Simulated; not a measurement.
## What other settings do to the phonons of Cu2IF (built on the sites of a database entry of CuI)

Wanted: the effect of changed and faulty phonon settings on Cu2IF (built on the sites of a database entry of CuI).

Program: an electronic-structure code. Level of theory: DFT PBEsol, scalar-relativistic, plane waves, PAW. Results are calculated unless marked as measured.

This is a report of a sequence of runs, with most program output left out.

The structure was built from a prototype and need not be the compound's stable phase.

## Step 1: The structure

It takes space group Amm2 (No. 38, orthorhombic). The conventional cell has a = 4.267 Å, b = 5.157 Å, c = 6.564 Å, α = 90.00°, β = 90.00°, γ = 90.00°. Cu has 2 F at 2.26 Å and 2 Cu at 2.47 Å and 3 I at 2.65 Å nearest. Cu has 1 F at 2.00 Å and 2 Cu at 2.47 Å and 2 I at 2.56 Å nearest. I has 5 Cu at 2.56 to 2.65 Å nearest. F has 3 Cu at 2.00 to 2.26 Å nearest. Farther neighbours and most contacts between anions are not listed.

## Step 2: Zone-centre response

The cell comes from relaxations at this level that are not shown. The zone centre is the only wavevector solved here; it holds the modes that light can see, as far as symmetry allows. The response to a homogeneous field gives the Born charges and the dielectric tensor.

input.yaml reads:

```yaml
crystal:
  lattice:
    - [2.5783098315, -3.2819250797, 0.0]
    - [2.5783098315, 3.2819250797, 0.0]
    - [0.0, 0.0, 4.2670390829]
  atoms:
    - { symbol: Cu, position: [0.3804198733, 0.6195801267, 0.75] }
    - { symbol: Cu, position: [0.5697015661, 0.4302984339, 0.25] }
    - { symbol: I, position: [0.7843298034, 0.2156701966, 0.75] }
    - { symbol: F, position: [0.2655487573, 0.7344512427, 0.25] }
kpoints:
  mp_grid: { grid: [8, 8, 8] }
hamiltonian:
  xc: pbesol
scf:
  occupations: { method: fixed }
output:
  eigenvalues: true
phonons:
  method: dfpt
  dielectric: true
  rigid_motions: translations
```

On the command line:

```sh
dft run input.yaml --threads 8 --pin off --max-ram 14336MiB --backend cpu --events-out ev --progress --plain --runs-dir out
```

It took 3.4 min on 8 threads of Arm Neoverse V2, shared host; peak memory 3.1 GiB; 25 min of CPU time.

This step gave:

```yaml
gap_on_the_k_mesh: 0.5162 eV
volume_per_atom: 18.05 Å³
sum_rule_residual_before_enforcement: 9.31e-5 eV/Å²
miss_of_the_charge_sum_rule: 0.001796 e
estimated_error_of_the_dielectric_tensor: 0.02915
estimated_error_of_the_born_charges: 0.02175 e
point_group: mm2
highest_optical_mode_at_the_zone_centre_no_lo_to_term: 306.1 cm⁻¹
lowest_optical_zone_centre_mode: 31.08 cm⁻¹
mean_high_frequency_dielectric_constant: 6.836
largest_born_charge_third_of_the_trace: -1.526 e
mean_static_dielectric_constant: 61.86
top_of_the_zone_centre_spectrum_with_the_field: 326.5 cm⁻¹
```

Without the LO-TO term. Patterns of degenerate modes are one choice out of their space. The modes at Γ (shares of kinetic energy by element, %):

| mode | frequency (cm⁻¹) | symmetry | Cu % | I % | F % |
| --- | --- | --- | --- | --- | --- |
| 1 | 0.0 | acoustic | 47 | 46 | 7 |
| 2 | 0.0 | acoustic | 47 | 46 | 7 |
| 3 | 0.0 | acoustic | 47 | 46 | 7 |
| 4 | 31.1 | B1 | 36 | 9 | 55 |
| 5 | 34.5 | B2 | 80 | 13 | 7 |
| 6 | 87.0 | B2 | 50 | 3 | 47 |
| 7 | 116.5 | B1 | 43 | 33 | 24 |
| 8 | 119.0 | A1 | 93 | 3 | 3 |
| 9 | 133.1 | A1 | 43 | 50 | 7 |
| 10 | 152.4 | B2 | 23 | 37 | 39 |
| 11 | 208.7 | B1 | 75 | 11 | 14 |
| 12 | 306.1 | A1 | 17 | 0 | 83 |

Displacements in mode 4 (31.1 cm⁻¹), the largest set to 1:
```
Cu1  0.00  0.00 -0.27
Cu2  0.00  0.00 -0.34
I3   0.00  0.00  0.16
F4   0.00  0.00  1.00
```

Displacements in mode 9 (133.1 cm⁻¹), the largest set to 1:
```
Cu1  0.00 -0.41  0.00
Cu2  0.00 -1.00  0.00
I3   0.00  0.83  0.00
F4   0.00 -0.79  0.00
```

Before it was imposed, the acoustic sum rule was missed by 9.3e-5 eV/Å² and the charge sum rule by 0.0018 e. Small misses are needed for a sound result but don't prove that mesh and cutoff are converged. The lowest optical mode is real, 31.1 cm⁻¹.

The log warns of the k mesh: “the force constants stand on the 8×8×8 k-mesh, whose period is 12.57 times the interband length at k = (0.0000, 0.0000, 0.0000), direct gap 0.731 eV, under 14: take them and everything formed from them as unconverged”.

## Step 3: Test: Raman on, field off

The change under test: Raman on, field off. Against the base run the input also has a cap on SCF iterations.

input.yaml: that of step 2 with these lines changed.

```diff
@@ -16,2 +16,3 @@
   occupations: { method: fixed }
+  max_iter: 60
 output:
@@ -20,3 +21,3 @@
   method: dfpt
-  dielectric: true
-  rigid_motions: translations
+  dielectric: false
+  raman: true
```

The job ended after 0.02 s (8 threads; peak memory 0.031 GiB).

The program refused the input before any cycle.

The program's message: “Error: invalid value for `phonons.raman`: set without dielectric: true under method: dfpt — Raman tensors are formed of the response to a field; remove raman, or set dielectric: true”

The fault put into the input: Raman tensors without the field response.

## Step 4: Test: a typed displacement of 0.002 Å

The change under test: a typed displacement of 0.002 Å. A short step drowns in force noise and a long one picks up anharmonic terms. Against the base run the input also has finite displacements, to which this key belongs, in place of linear response, in the unit cell and no field response.

input.yaml: that of step 3 with these lines changed.

```diff
@@ -16,3 +16,2 @@
   occupations: { method: fixed }
-  max_iter: 60
 output:
@@ -20,4 +19,4 @@
 phonons:
-  method: dfpt
-  dielectric: false
-  raman: true
+  method: fd
+  supercell: [1, 1, 1]
+  amplitude: 0.002
```

Run time: 64 s. Hardware: 8 threads; peak memory 0.74 GiB; 8.3 min of CPU time.

This step gave:

| Quantity | Value |
| --- | --- |
| sum-rule residual before enforcement | 4.55e-4 eV/Å² |

Without the LO-TO term. Patterns of degenerate modes are one choice out of their space. Modes at Γ, with each element's share of the kinetic energy:

(Unchanged from step 2.)

With finite displacements and a typed displacement of 0.002 Å in place of linear response, the modes at Γ move by less than 0.1 cm⁻¹.

## Step 5: Results

```
highest optical mode at the zone centre (no LO-TO term), base                            : 306 cm⁻¹
lowest optical zone-centre mode, base                                                    : 31.1 cm⁻¹
highest optical mode at the zone centre (no LO-TO term), a typed displacement of 0.002 Å : 306 cm⁻¹
lowest optical zone-centre mode, a typed displacement of 0.002 Å                         : 31.1 cm⁻¹
```

**Reading.** With Raman on, field off the run was refused at the start: Raman tensors without the field response. With finite displacements and a typed displacement of 0.002 Å in place of linear response, the modes at Γ move by less than 0.1 cm⁻¹. With the field response the log warns that the k mesh is coarse for the force constants too, so the frequencies may not be converged. Spin-orbit coupling is left out, which can matter for the heavy elements here. The starting cell was built on a prototype and not taken from a measurement, so the phase need not exist. These are harmonic frequencies at zero temperature: anharmonic shifts, linewidths and thermal expansion are left out.

[Logs are printed without paths, hosts, clocks, repeated set-up lines and the standing remarks that a program may print on its own settings, such as how far it seeks lower states.]

[Hosts, paths, dates, database ids (printed as entryN), source tags and the programs' standing remarks are cut or masked in the printed files.]
